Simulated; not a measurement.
**From PBEsol to G0W0: Ge5H2 (hydrogen-terminated (110) film, 5 layers)**

Aim: the quasiparticle gap of Ge5H2 (hydrogen-terminated (110) film, 5 layers), starting from PBEsol.

Calculated with an electronic-structure code; PBEsol, then G0W0 on it, plane waves, PAW.

**1. The starting structure**

The cell holds 14 atoms: 10 Ge and 4 H. Cell: a = 4.001 Å, b = 5.658 Å, c = 44.200 Å, α = 90.0°, β = 90.0°, γ = 90.0°. It derives from Ge. Vacuum lies along c.

The structure was relaxed with PBEsol (ions only). The runs that relaxed it are not among those shown. The Coulomb interaction is cut off across the vacuum.

The logs state that the PAW files were generated under PBE.

**2. The PBEsol band structure**

Levels along a band path and on the mesh show where this functional puts the band edges.

This step: DFT, PBEsol, plane waves, PAW; PAW set soft_1.

Input file input.yaml:

```yaml
crystal:
  lattice:
    - [4.000810168, 0.0, 0.0]
    - [0.0, 5.658, 0.0]
    - [0.0, 0.0, 44.2]
  atoms:
    - { symbol: Ge, position: [0.0, 0.0029421802, 0.4100844888] }
    - { symbol: Ge, position: [0.0, 0.7500327669, 0.4547781632] }
    - { symbol: Ge, position: [0.5, 0.4999672331, 0.4547781632] }
    - { symbol: Ge, position: [0.5, 0.2470578198, 0.4100844888] }
    - { symbol: Ge, position: [0.0, -0.0002244837, 0.5] }
    - { symbol: Ge, position: [0.0, 0.7500327669, 0.5452218368] }
    - { symbol: Ge, position: [0.5, 0.4999672331, 0.5452218368] }
    - { symbol: Ge, position: [0.5, 0.2502244837, 0.5] }
    - { symbol: Ge, position: [0.0, 0.0029421802, 0.5899155112] }
    - { symbol: Ge, position: [0.5, 0.2470578198, 0.5899155112] }
    - { symbol: H, position: [0.0, 0.8436833107, 0.381492143] }
    - { symbol: H, position: [0.5, 0.4063166893, 0.381492143] }
    - { symbol: H, position: [0.0, 0.8436833107, 0.618507857] }
    - { symbol: H, position: [0.5, 0.4063166893, 0.618507857] }
  periodic: [true, true, false]
kpoints:
  mp_grid: { grid: [6, 4, 1] }
  band_path:
    path: [[0, 0, 0], [0.5, 0, 0], [0.5, 0.5, 0], [0, 0.5, 0], [0, 0, 0]]
    npoints: 10
hamiltonian:
  xc: pbesol
  pseudopotentials: { kind: paw, paw: { folder: soft_1 }, xc_functional: pbe }
scf:
  occupations: { method: fermi_dirac, width: 0.02 }
  n_extra_bands: 8
output:
  eigenvalues: true
  write_density: true
  write_potential: true
  elf: true
  volumetric_format: npy
```

On the command line:

```sh
> dft run input.yaml --threads 3 --pin off --max-ram 92160MiB --backend cuda --events-out ev --progress --plain --runs-dir out --devices 1 --max-vram 13GiB
```

Numbers of over 12 decimals in the logs are rounded to 6 here.

What it wrote:

```text
scf.n_extra_bands = 8 over 72 filled bands (N_el = 144.0): the run solves 80 bands
GPUs: using 1 of 1 available (devices: 1).
Engine: dft, x86_64-unknown-linux-gnu
Pseudopotentials: kind: paw
Pseudopotential: Ge, paw, valence charge 14, recommended cutoff 420 eV (normal), soft_1/Ge.paw
Pseudopotential: H, paw, valence charge 1, recommended cutoff 420 eV (normal), soft_1/H.paw
Functional definition: PBEsol
  exchange = pbesol_x
  correlation = pbesol_c
device memory: the entry about to start is reckoned to put 7.8 GiB on a device that reports 59.8 GiB free (of which the cap on the GPU budget leaves the run 13.0 GiB)
GPU FFT provider: cuFFT
GPU libraries: cuBLAS 13.8.2, cuFFT 12.4.0, cuSOLVER 12.3.4
Crystal: 14 atoms, lattice volume = 1000.537 Å³
Basis set: ecut = 420 eV, 19689 PW (Γ)
Bands: 80, of which v1, the nominal top of the filled ones, is band 72 counted from 1 (71 counted from 0)
Symmetry: 8 space group operations
Space group: Pmma (ITA 51), of the structure as read, at distance tolerance 1.0e-4 Å
k-points: 12 of 24
Non-local potential: Ge, projectors of the file, l = 0: 2, l = 1: 2, l = 2: 3, l = 3: 1
Non-local potential: H, projectors of the file, l = 0: 2, l = 1: 1
PAW form: soft (Blöchl's): semilocal exchange-correlation on the pseudo side does not see the compensation charge
PAW frozen core: Ge, regenerated for the run's functional, and the local potential with it (the file was generated under x = pbe(κ = 0.804, μ = 0.219515), c = pbe(β = 0.066725))
PAW one-centre angular grid: Ge, 590 points (default); XC on 64 Gauss nodes
PAW one-centre angular grid: H, 110 points (default); XC on 64 Gauss nodes
Initial density: superposition of atomic densities (neutral atoms: chi_scale 0, normalization atom)
Initial wavefunctions: pseudopotential atomic-orbital guess
GPU buffer pool allocated for 324000 grid points (all kernels)
GPU transforms: local potential and band sums: pruned to the plane-wave sphere, on 27×40×300
Functional: x = pbesol(κ = 0.804, μ = 0.123457), c = pbesol(β = 0.046)
SCF iter   1: F=—  HF=-42597.656528 eV  |F-HF|=—  |Δ(HF+E_count)|=         —  Δρ=2.37e-2  dr2=4.68e0  ethr=3.10e-3  ⟨swp⟩=9.4  Hψ=4353  notcnv=0
preconditioner: auto → Resta (q_TF=auto, 1.975 Å⁻¹)  ε∞=1.4  [insulator: Δε(μ)=0.777 eV  Ē_g=21.055 eV  σ=0.020 eV  W_gap=1.00  n_scr=134 (ndim 8)  ℏωp=14.1 eV  f_vac=0.709  D(μ)=0.00/eV (n_scr^D=0)  ε∞_Penn≈1.4  vacuum switching on, ρ_ref=3.2e-2 e/Å³]
SCF iter   2: F=—  HF=-42596.665606 eV  |F-HF|=—  |Δ(HF+E_count)|=   9.91e-1  Δρ=1.08e-2  dr2=9.74e-1  ethr=3.10e-3  ⟨swp⟩=2.7  Hψ=1390  notcnv=0  defer=33
SCF iter   3: F=—  HF=-42596.551811 eV  |F-HF|=—  |Δ(HF+E_count)|=   1.14e-1  Δρ=2.44e-3  dr2=6.19e-1  ethr=6.77e-4  ⟨swp⟩=4.0  Hψ=1434  notcnv=0  defer=34
SCF iter   4: F=—  HF=-42596.460313 eV  |F-HF|=—  |Δ(HF+E_count)|=   9.15e-2  Δρ=1.19e-3  dr2=2.12e-2  ethr=4.30e-4  ⟨swp⟩=3.6  Hψ=1504  notcnv=0  defer=34
SCF iter   5: F=—  HF=-42596.459141 eV  |F-HF|=—  |Δ(HF+E_count)|=   1.17e-3  Δρ=4.51e-4  dr2=1.03e-3  ethr=1.47e-5  ⟨swp⟩=3.2  Hψ=1380  notcnv=0  defer=34
SCF iter   6: F=—  HF=-42596.459389 eV  |F-HF|=—  |Δ(HF+E_count)|=   2.49e-4  Δρ=8.44e-5  dr2=6.35e-5  ethr=7.13e-7  ⟨swp⟩=3.4  Hψ=1627  notcnv=0  defer=34
SCF iter   7: F=—  HF=-42596.459651 eV  |F-HF|=—  |Δ(HF+E_count)|=   2.61e-4  Δρ=2.22e-5  dr2=7.44e-6  ethr=4.41e-8  ⟨swp⟩=3.0  Hψ=1970  notcnv=0  defer=34
SCF iter   8: F=—  HF=-42596.459651 eV  |F-HF|=—  |Δ(HF+E_count)|=   6.91e-7  Δρ=8.91e-6  dr2=6.50e-7  ethr=5.17e-9  ⟨swp⟩=3.5  Hψ=2002  notcnv=0  defer=34
SCF iter   9: F=-42596.459652 eV  HF=-42596.459652 eV  |F-HF|=4.28e-8  |Δ(HF+E_count)|=   7.14e-7  Δρ=2.63e-6  dr2=5.59e-8  ethr=6.94e-11  ⟨swp⟩=15.0  Hψ=3914  notcnv=0
SCF 1 converged in 9 iterations: F = -42596.459652 eV  dr2 = 5.59e-8
  greatest PAW one-centre occupation: 0.998 electrons in one spin orbital (limit 2), on the Ge atom at site 8 (counted from 0), in its partial waves of l = 2
device memory: the entry about to start is reckoned to put 6.0 GiB on a device that reports 59.2 GiB free (of which the cap on the GPU budget leaves the run 12.9 GiB)
NSCF: frozen V_eff on 41 k-points
WARN: The output density's exchange-correlation potential varies sharply where the density is thin. Do not read a vacuum level from v_tot or v_xc, or from such a field of the output density. On a cell that repeats whose density bears no net charge and no dipole along the vacuum's axis use v_es (v_loc + v_h of the components); under efield.dipole_correction with no amplitude use v_es + v_field, which holds any externa [...]
SCF converged after 9 iterations
Free energy (F): -42596.459652 eV
Harris-Foulkes:  -42596.459652 eV  (|F-HF|=4.28e-8)
Internal energy: -42596.459652 eV  (E = F + TS)
E sigma→0 (E₀):  -42596.459652 eV
Fermi energy:    -3.936472 eV
--- Per-component energies (eV) ---
  E_band       = -3309.364807
  E_kinetic    = 979.294875
  E_local      = -658699.760415  (includes V_loc(G=0)·N_el)
  E_nonlocal   = 2201.589491
  E_hartree    = 327916.672362
  E_xc         = -742.913088
  E_vxc        = -693.309300  (∫ρ·V_xc dr)
  E_paw        = -19732.274642  (= ΣΔE_a)
  E_vpaw       = -2930.537882  (= ΣTr[D̂ρ^β])
  E_aug_tail   = -0.003409  (compensation charges beyond the density's cutoff)
  E_ewald      = 305471.755797
  E_core_change = 9.179378  (= ΣΔE_core)
  E_smearing   = -0.000000  (= −TS)
  E_closure    = -0.000000  (closes the sum)
  Σ components = -42596.459652   (vs F -42596.459652, Δ=0.00e0)
--- Band table (eV; the first three rows and the last of 12) ---
  k-point 0: bands = [... 68 lower, -5.3086, -4.9460, -4.8243, -4.2758, -3.2608, -3.1014, -2.7575, -2.5023, ... 4 higher]
  k-point 1: bands = [... 68 lower, -5.5051, -5.2932, -5.1145, -4.9793, -3.2161, -3.1592, -2.9755, -2.6297, ... 4 higher]
  k-point 2: bands = [... 68 lower, -5.7719, -5.6899, -5.6898, -5.5534, -3.5971, -3.2780, -2.7285, -2.7016, ... 4 higher]
  k-point 11: bands = [... 68 lower, -6.3626, -6.3626, -5.9448, -5.9448, -2.9816, -2.9816, -1.2926, -1.2926, ... 4 higher]
```

Run time: 14 s. Hardware: 1 × NVIDIA H100 80GB HBM3 (shared by 6 runs) with 3 threads of AMD EPYC 7R13 (Zen 3), shared host; peak memory 1.4 GiB; 14 s of CPU time.

In the SCF lines HF is the Harris–Foulkes energy and dr2 the Hartree energy of the density residual, in eV; the loop may stop once dr2 is under the threshold and the program's other checks hold. Hψ counts applications of the Hamiltonian.

Numbers from this step:

| Item | Value |
| --- | --- |
| filled bands | 72 |
| gap | 0.6787 eV |
| valence top at | Γ |
| conduction bottom at | Y |
| least direct gap | 1.015 eV |
| cell height | 44.2 Å |
| thickness between outer atoms | 10.48 Å |
| ionisation potential (top face) | 4.276 eV |
| electron affinity (top face) | 3.597 eV |

Over mesh and path the gap is 0.679 eV, from k = Γ to k = (0.000, 0.500, 0.000). The least direct gap found is 1.015 eV, at k = Γ. The program's warnings for this run: xc potential rough in thin density.

The electronic bands at the labelled points (eV, zero at the top of the highest nominally filled band):

```csv
point,band 69,band 70,band 71,band 72,band 73,band 74,band 75,band 76
Γ,-1.03,-0.67,-0.55,0.00,1.02,1.17,1.52,1.77
halfway,-2.26,-2.23,-1.69,-1.15,1.44,1.64,2.20,2.58
X,-2.80,-2.80,-2.00,-2.00,1.26,1.26,1.46,1.46
halfway,-2.39,-2.39,-2.00,-2.00,1.68,1.68,1.74,1.74
S,-2.09,-2.09,-1.67,-1.67,1.29,1.29,2.98,2.98
halfway,-1.64,-1.64,-1.61,-1.56,2.03,2.09,2.17,2.52
Y,-1.50,-1.41,-1.41,-1.28,0.68,1.00,1.55,1.57
halfway,-1.23,-1.02,-0.84,-0.70,1.06,1.12,1.30,1.65
Γ,-1.03,-0.67,-0.55,0.00,1.02,1.17,1.52,1.77
```

Valence density in the cb plane at fractional x = 0.000, with atoms of Ge and H within 0.2 Å of it. It is the smooth field of the valence electrons, not physical close to the nuclei.

Ten steps, logarithmic in the rise over the least value, from '0' (0 e/Å³) to '9' (36 e/Å³), each cell a mean:
```
00000000000000000000123785211111137852111111
00000000000000000001232332212222123321122221
00000000000000000001221111125763111111257631
00000000000000000000110000127984110001279841
00000000000000000000000000015763100000157621
00000000000000000000000000012321000000123210
00000000000000000000000000001110000000011100
00000000000000000000000000000000000000000000
00000000000000000000000000000000000000000000
00000000000000000000000000000000000000000000
00000000000000000000000000000000000000000000
00000000000000000000000110000000001100000000
00000000000000000000001221100000012210000000
00000000000000000000012564100000125641000001
00000000000000000000014897210000149962100011
```
Columns run along c (16.0 Å, from fractional 0.21 to 0.58 of the cell), rows up along b (5.7 Å). Atoms in or near the plane, at fractional coordinates: Ge at (0.41, 0.00), Ge at (0.45, 0.75), Ge at (0.50, 0.00), Ge at (0.55, 0.75), H at (0.38, 0.84).

ELF in the cb plane at fractional x = 0.000, with atoms of Ge and H within 0.2 Å of it. It is the smooth field of the valence electrons, not physical close to the nuclei.

Ten even steps from '0' (0.00 × 1e-1) to '9' (9.99 × 1e-1), each cell a mean:
```
00000000000000014799984112576456631225754566
00000000000000037999997434775346753347753467
00000000000000037999998546752124665467521246
00000000000000015899998435542423554355424235
00000000000000001478884113442223431124422234
00000000000000000012220001344344310013443443
00000000000000000000000000134443200001344432
00000000000000000000000000012321000000123210
00000000000000000000000000000110000000001000
00000000000000000000000000000000000000000000
00000000000000000000012222100000012211000000
00000000000000000000124444210000234432100002
00000000000000000000134444420001344443200013
00000000000000000012333223432113432234321134
00000000000000001256653242454335532324543355
```
Columns run along c (16.0 Å, from fractional 0.21 to 0.58 of the cell), rows up along b (5.7 Å). Atoms in or near the plane, at fractional coordinates: Ge at (0.41, 0.00), Ge at (0.45, 0.75), Ge at (0.50, 0.00), Ge at (0.55, 0.75), H at (0.38, 0.84).

[end of part 1 of 2]

[Paths, hosts, dates, memory and timing lines, banners, echoed tables and standing remarks are left out of the program output.]

[Logs are printed without paths, hosts, clocks, repeated set-up lines and the standing remarks that a program may print on its own settings, such as how far it seeks lower states.]

[Runs of the session that timed out or met a known fault of the program may be left out.]

[Cells called generated may have been cut or substituted from an entry of the Crystallography Open Database or the Materials Project.]

[Hosts, paths, dates, database ids (printed as entryN), source tags and the programs' standing remarks are cut or masked in the printed files.]
